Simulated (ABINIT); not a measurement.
# Sn2TeSe (P4mm): from the cell to the phonon bands, part 2 of 4

Wanted: phonon bands, density of states and zone-centre response of Sn2TeSe (P4mm).

ABINIT 10.8.3; DFT LDA, scalar-relativistic, plane waves, HGH norm-conserving pseudopotentials.

So far. Step 4 (Relaxing the cell and atoms): The volume changes by +0.5 % in this run and stands -3.6 % from the first cell. The relaxed cell has a = 4.318, c = 11.280 Å (conventional setting).

The structure was built from a prototype and need not be the compound's stable phase.

## Step 5: Ground state

First-order wavefunctions inherit every error of the ground state, hence the very tight tolvrs.

gs.abi reads:

```
# ground state
tolvrs 1.0d-16
prtden 1
prtwf 1

# basis, mesh and filling
ecut 20.0
ixc 7
ngkpt 6 6 2
nshiftk 1
shiftk 0.0 0.0 0.0
istwfk *1
occopt 1
nband 10
nstep 100
diemac 9.0
prtebands 0
prtgsr 0
useylm 1

# cell and atoms
acell 3*1.0 Angstrom
rprim 
    4.317579737 0.0 0.0
    0.0 4.317579737 0.0
    0.0 0.0 11.27960978
ntypat 3
znucl 50 52 34
natom 4
typat 1 1 2 3
xred 
    0.5 0.0 0.3803314186
    0.0 0.5 0.6095754324
    0.5 0.0 0.6355154984
    0.0 0.5 0.3745776506
pp_dirpath "./pseudo"
pseudos "Sn.hgh, Te.hgh, Se.hgh"
```

Run with:

```
$ OMP_NUM_THREADS=1 mpirun -n 4 abinit gs.abi > gs.log
```

Numbers of over 12 decimals in the logs are rounded to 6 here.

gs.abo, the main output file:

```text
[banners, grids, parts of the stress and lines that vanish by symmetry left out]
- input  file    -> gs.abi
- output file    -> gs.abo
- root for input  files -> gsi
[...]
Symmetries : space group P4 m m (# 99); Bravais tP (primitive tetrag.)
[...]
mpw =        6084          nfft =      116640          nkpt =          20
[...]
== DATASET  1 ==================================================================
[...]
cutoff_energies: {ecut:  20.0, pawecutdg:  -1.0, }
[...]
Exchange-correlation functional for the present dataset will be:
  LDA: Perdew-Wang 92 LSD fit to Ceperley-Alder data - ixc=7
[...]
ETOT  1  -24.832745971407    -2.483E+01 3.842E-02 2.167E+02
 ETOT  2  -24.898781529692    -6.604E-02 1.402E-03 1.315E+02
 ETOT  3  -24.903095159165    -4.314E-03 2.643E-04 3.791E+01
 ETOT  4  -24.903704307486    -6.091E-04 3.303E-05 1.577E+01
 ETOT  5  -24.903884237079    -1.799E-04 3.304E-06 2.241E+00
[...]
ETOT 22  -24.903925057618     8.242E-13 1.489E-20 3.307E-16
 ETOT 23  -24.903925057621    -2.959E-12 3.227E-21 4.521E-17
 At SCF step   23       vres2   =  4.52E-17 < tolvrs=  1.00E-16 =>converged.
[...]
sigma(1 1)=  7.74408631E-06  sigma(3 2)=  0.00000000E+00
  sigma(2 2)=  7.74408631E-06  sigma(3 1)=  0.00000000E+00
  sigma(3 3)=  7.74643337E-06  sigma(2 1)=  0.00000000E+00
[...]
convergence: {deltae: -2.959E-12, res2:  4.521E-17, residm:  3.227E-21, diffor: null, }
etotal    :  -2.49039251E+01
[...]
sigma(1 1)=  7.74408631E-06  sigma(3 2)=  0.00000000E+00
  sigma(2 2)=  7.74408631E-06  sigma(3 1)=  0.00000000E+00
  sigma(3 3)=  7.74643337E-06  sigma(2 1)=  0.00000000E+00
[...]
- sigma(1 1)=  2.27838885E-01  sigma(3 2)=  0.00000000E+00
- sigma(2 2)=  2.27838885E-01  sigma(3 1)=  0.00000000E+00
- sigma(3 3)=  2.27907938E-01  sigma(2 1)=  0.00000000E+00
[...]
fcart     -0.0000000000E+00 -0.0000000000E+00  1.3421674102E-05
           strten      7.7440863067E-06  7.7440863067E-06  7.7464333678E-06
================================================================================

[key lines of the parts left out:]
pressure_GPa:  -2.2786E-01
```

Wall time 18 s (4 MPI ranks of Arm Neoverse V2, shared host).

This step gave:

| Property | Result |
| --- | --- |
| pressure | -0.2279 GPa |

The cell stands at -0.23 GPa: the relaxation ran with a smoothed and higher cutoff, and the difference is a stress of the finite basis.

## Step 6: The gap at rest

Empty bands on the ground state's density check that the gap assumed so far is there in this cell.

gap.abi reads:

```
# empty bands on the ground state's density
iscf -2
getden_filepath "gso_DEN"
tolwfr 1.0d-12
nbdbuf 2
prtwf 0

# basis, mesh and filling
ecut 20.0
ixc 7
ngkpt 6 6 2
nshiftk 1
shiftk 0.0 0.0 0.0
istwfk *1
occopt 1
nband 14
nstep 100
diemac 9.0
prtebands 0
prtgsr 0
useylm 1

# cell and atoms
acell 3*1.0 Angstrom
rprim 
    4.317579737 0.0 0.0
    0.0 4.317579737 0.0
    0.0 0.0 11.27960978
ntypat 3
znucl 50 52 34
natom 4
typat 1 1 2 3
xred 
    0.5 0.0 0.3803314186
    0.0 0.5 0.6095754324
    0.5 0.0 0.6355154984
    0.0 0.5 0.3745776506
pp_dirpath "./pseudo"
pseudos "Sn.hgh, Te.hgh, Se.hgh"
```

Run with:

```
$ OMP_NUM_THREADS=1 mpirun -n 4 abinit gap.abi > gap.log
```

gap.abo, the main output file:

```text
[banners, grids, parts of the stress and lines that vanish by symmetry left out]
- input  file    -> gap.abi
- output file    -> gap.abo
- root for input  files -> gapi
[...]
Symmetries : space group P4 m m (# 99); Bravais tP (primitive tetrag.)
[...]
mpw =        6084          nfft =      116640          nkpt =          20
[...]
== DATASET  1 ==================================================================
[...]
cutoff_energies: {ecut:  20.0, pawecutdg:  -1.0, }
[...]
Exchange-correlation functional for the present dataset will be:
  LDA: Perdew-Wang 92 LSD fit to Ceperley-Alder data - ixc=7
[...]
-outvars: echo values of variables after computation
            acell      1.8897261259E+00  1.8897261259E+00  1.8897261259E+00 Bohr
================================================================================
```

Wall time 9 s (4 MPI ranks); 36 s of CPU time.

Numbers from this step:

| Property | Result |
| --- | --- |
| gap on the k-mesh | 1.119 eV |

In this cell the gap on the mesh is 1.1 eV, indirect (smallest direct 1.2 eV), so fixed occupations hold.

## Step 7: Linear response at Γ

The derivative of the wavefunctions by k comes first, since the response to a field is built on it; then the field and the displacements that symmetry doesn't supply are solved at q = 0.

It reads the wavefunctions written in step 5.

dfpt_gamma.abi reads:

```
ndtset 2

# common to the responses
getwfk_filepath "gso_WFK"
kptopt 2
nqpt 1
qpt 0.0 0.0 0.0
asr 0
chneut 0

# d/dk
rfelfd1 2
rfdir1 1 1 1
iscf1 -3
tolwfr1 1.0d-20

# displacements, field
rfphon2 1
rfatpol2 1 4
rfdir2 1 1 1
rfelfd2 3
getddk2 1
tolvrs2 1.0d-10
prtwf2 0

# basis, mesh and filling
ecut 20.0
ixc 7
ngkpt 6 6 2
nshiftk 1
shiftk 0.0 0.0 0.0
istwfk *1
occopt 1
nband 10
nstep 100
diemac 9.0
prtebands 0
prtgsr 0
useylm 1

# cell and atoms
acell 3*1.0 Angstrom
rprim 
    4.317579737 0.0 0.0
    0.0 4.317579737 0.0
    0.0 0.0 11.27960978
ntypat 3
znucl 50 52 34
natom 4
typat 1 1 2 3
xred 
    0.5 0.0 0.3803314186
    0.0 0.5 0.6095754324
    0.5 0.0 0.6355154984
    0.0 0.5 0.3745776506
pp_dirpath "./pseudo"
pseudos "Sn.hgh, Te.hgh, Se.hgh"
```

Run with:

```
$ OMP_NUM_THREADS=1 mpirun -n 4 abinit dfpt_gamma.abi > dfpt_gamma.log
```

dfpt_gamma.abo, the main output file:

```text
[banners, grids, parts of the stress and lines that vanish by symmetry left out]
- input  file    -> dfpt_gamma.abi
- output file    -> dfpt_gamma.abo
- root for input  files -> dfpt_gammai
[...]
DATASET    1 : space group P4 m m (# 99); Bravais tP (primitive tetrag.)
[...]
nfft =      116640          nkpt =          40
[...]
DATASET    2 : space group P4 m m (# 99); Bravais tP (primitive tetrag.)
[...]
nfft =      116640          nkpt =          40
[...]
== DATASET  1 ==================================================================
[...]
cutoff_energies: {ecut:  20.0, pawecutdg:  -1.0, }
[...]
Exchange-correlation functional for the present dataset will be:
  LDA: Perdew-Wang 92 LSD fit to Ceperley-Alder data - ixc=7
[...]
- 34.00000   6.00000     10605                znucl, zion, pspdat
[...]
Perturbation : derivative vs k along direction   1
[...]
-ETOT  1  -12.633150076579     -1.263E+01 4.094E-01 0.000E+00
 ETOT  2  -12.765027613686     -1.319E-01 1.636E-02 0.000E+00
 ETOT  3  -12.773382653178     -8.355E-03 9.200E-04 0.000E+00
 ETOT  4  -12.774225826669     -8.432E-04 1.450E-04 0.000E+00
 ETOT  5  -12.774321569237     -9.574E-05 1.163E-05 0.000E+00
[...]
At SCF step   23   max residual=  9.91E-21 < tolwfr=  1.00E-20 =>converged.
[...]
Perturbation : derivative vs k along direction   2
[...]
-ETOT  1  -12.633150076454     -1.263E+01 4.094E-01 0.000E+00
[...]
At SCF step   23   max residual=  9.91E-21 < tolwfr=  1.00E-20 =>converged.
[...]
Perturbation : derivative vs k along direction   3
[...]
-ETOT  1  -1.926734     -1.927E+00 5.495E-03 0.000E+00
[...]
At SCF step   21   max residual=  9.89E-21 < tolwfr=  1.00E-20 =>converged.
[...]
1        1       4.5470435508   -0.0000000000
     1        2       0.0000000000    0.0000000000
     1        3       0.0000000000    0.0000000000
     2        1       0.0000000000    0.0000000000
     2        2       4.5470435508   -0.0000000000
     2        3       0.0000000000    0.0000000000
     3        1       0.0000000000    0.0000000000
     3        2       0.0000000000    0.0000000000
     3        3       2.4366893563   -0.0000000000
[...]
== DATASET  2 ==================================================================
[...]
cutoff_energies: {ecut:  20.0, pawecutdg:  -1.0, }
[...]
Exchange-correlation functional for the present dataset will be:
  LDA: Perdew-Wang 92 LSD fit to Ceperley-Alder data - ixc=7
[...]
Perturbation : displacement of atom   1   along direction   1
[...]
-ETOT  1   11.840326454557     -6.391E+01 4.305E-01 2.777E+04
[...]
At SCF step   13       vres2   =  1.40E-11 < tolvrs=  1.00E-10 =>converged.
[...]
Perturbation : displacement of atom   1   along direction   3
[...]
-ETOT  1   1821.2563273178      1.161E+03 2.514E+01 1.963E+07
[...]
At SCF step   20       vres2   =  4.64E-11 < tolvrs=  1.00E-10 =>converged.
[...]
Perturbation : displacement of atom   2   along direction   1
[...]
-ETOT  1   14.359611587554     -6.432E+01 9.355E-01 3.063E+04
[...]
At SCF step   13       vres2   =  5.72E-11 < tolvrs=  1.00E-10 =>converged.
[...]
Perturbation : displacement of atom   2   along direction   3
[...]
-ETOT  1   2365.4186961797      1.701E+03 1.152E+01 2.569E+07
[...]
At SCF step   20       vres2   =  5.75E-11 < tolvrs=  1.00E-10 =>converged.
[...]
Perturbation : displacement of atom   3   along direction   1
[...]
-ETOT  1   63.458536948986     -1.773E+02 2.196E+00 1.356E+05
[...]
Perturbation : displacement of atom   3   along direction   3
[...]
-ETOT  1   6102.7570988001      4.187E+03 1.806E+01 6.482E+07
[...]
Perturbation : displacement of atom   4   along direction   1
[...]
-ETOT  1   126.16457245145     -2.558E+02 1.231E+00 2.546E+05
[...]
Perturbation : displacement of atom   4   along direction   3
[...]
-ETOT  1   7074.1700248441      4.179E+03 4.294E+01 7.142E+07
[...]
Perturbation : homogeneous electric field along direction   1
[...]
-ETOT  1  -1434.1661360006     -1.434E+03 4.924E+01 3.146E+04
[...]
At SCF step   15       vres2   =  6.73E-11 < tolvrs=  1.00E-10 =>converged.
[...]
Perturbation : homogeneous electric field along direction   3
[...]
-ETOT  1   177.84188978310      1.778E+02 5.191E-01 2.251E+06
[...]
ETOT 18  -9.863089      3.553E-14 7.677E-15 1.782E-10
 ETOT 19  -9.863089     -3.482E-13 4.346E-16 2.517E-11
 At SCF step   19       vres2   =  2.52E-11 < tolvrs=  1.00E-10 =>converged.
[...]
Dielectric tensor, in cartesian coordinates,
[...]
1    6   1    6        22.9967901411        -0.0000000000
   1    6   2    6        -0.0000000000        -0.0000000000
   1    6   3    6        -0.0000000000        -0.0000000000
   2    6   1    6        -0.0000000000        -0.0000000000
   2    6   2    6        22.9967901411        -0.0000000000
   2    6   3    6        -0.0000000000        -0.0000000000
   3    6   1    6        -0.0000000000        -0.0000000000
   3    6   2    6        -0.0000000000        -0.0000000000
   3    6   3    6         2.0052580202        -0.0000000000
  Effective charges, in cartesian coordinates,
[...]
1    1   1    6         6.4960053071         0.0000000000
   2    1   1    6         0.0000000000         0.0000000000
   3    1   1    6         0.0000000000         0.0000000000
   1    2   1    6         7.4101991749         0.0000000000
   2    2   1    6         0.0000000000         0.0000000000
[...]
Effective charges, in cartesian coordinates,
[...]
2    6   1    4         0.0000000000         0.0000000000
   3    6   1    4         0.0000000000         0.0000000000
   1    6   2    4         0.0000000000         0.0000000000
   2    6   2    4        -7.2455191364         0.0000000000
   3    6   2    4         0.0000000000         0.0000000000
   1    6   3    4         0.0000000000         0.0000000000
   2    6   3    4         0.0000000000         0.0000000000
   3    6   3    4        -0.3423221495         0.0000000000
  Phonon wavevector (reduced coordinates) :  0.00000  0.00000  0.00000
 Phonon energies in Hartree :
[...]
Phonon frequencies in cm-1    :
- -4.835844E+01 -4.835844E+01 -6.363824E-01  1.607191E+00  1.607191E+00
-  5.251908E+01  5.251908E+01  6.683173E+01  9.766376E+01  9.766376E+01
-  1.420206E+02  1.878543E+02
  Phonon at Gamma, with non-analyticity in the
[...]
Phonon energies in Hartree :
[...]
Phonon frequencies in cm-1    :
- -4.835844E+01 -6.363824E-01  2.093482E-01  1.607191E+00  3.831117E+01
-  5.251908E+01  6.683173E+01  8.872498E+01  9.766376E+01  1.363682E+02
-  1.420206E+02  1.878543E+02
  Phonon at Gamma, with non-analyticity in the
[...]
Phonon energies in Hartree :
[...]
Phonon frequencies in cm-1    :
- -4.835844E+01 -6.363824E-01  2.093470E-01  1.607191E+00  3.831117E+01
-  5.251908E+01  6.683173E+01  8.872498E+01  9.766376E+01  1.363682E+02
-  1.420206E+02  1.878543E+02
  Phonon at Gamma, with non-analyticity in the
[...]
Phonon energies in Hartree :
[...]
Phonon frequencies in cm-1    :
- -4.835844E+01 -4.835844E+01 -6.363566E-01  1.607191E+00  1.607191E+00
-  5.251908E+01  5.251908E+01  6.684006E+01  9.766376E+01  9.766376E+01
-  1.423840E+02  1.888131E+02
[...]
fcart2     0.0000000000E+00  0.0000000000E+00  0.0000000000E+00
           strten2     0.0000000000E+00  0.0000000000E+00  0.0000000000E+00
================================================================================
```

The job ended after 4.7 min (4 MPI ranks; 19 min of CPU time).

Read from the output:

```
miss of the charge sum rule                                       : 0.6454 e
largest acoustic frequency at the zone centre before the sum rule : 1.61 cm⁻¹
highest optical zone-centre mode (no LO-TO term)                  : 187.8 cm⁻¹
lowest optical zone-centre mode                                   : -48.36 cm⁻¹
mean high-frequency dielectric constant                           : 16.00
largest Born charge in size (third of the trace)                  : 5.032 e
```

Born charge (rows field, columns displacement), before the sum rule (e), principal values of the symmetric part by kind of site:

```
atom  atoms with these values    low  middle   high   mean
 Sn1                        1   0.37    6.50   6.50   4.45
 Sn2                        1   0.28    7.41   7.41   5.03
 Te3                        1  -6.02   -6.02  -0.30  -4.11
 Se4                        1  -7.25   -7.25  -0.34  -4.94
```

In full for Te3:

```
-6.02  0.00  0.00
 0.00 -6.02  0.00
 0.00  0.00 -0.30
```

High-frequency dielectric tensor:

```
23.00  0.00  0.00
 0.00 23.00  0.00
 0.00  0.00  2.01
```

The acoustic modes at Γ come out as far as 1.6 cm⁻¹ from zero, where they should vanish, a small numerical error; the Born charges miss their sum rule by 0.65 e, too much: mesh or cutoff is short for the field response. The lowest optical mode is imaginary, 48i cm⁻¹, an instability at this level and on this k mesh.

(Part 2 of 4 ends here.)

[Host names and launcher messages were left out of these logs when they were recorded.]

[Logs are printed without paths, hosts, clocks, repeated set-up lines and the standing remarks that a program may print on its own settings, such as how far it seeks lower states.]

[Hosts, paths, dates, database ids (printed as entryN), source tags and the programs' standing remarks are cut or masked in the printed files.]
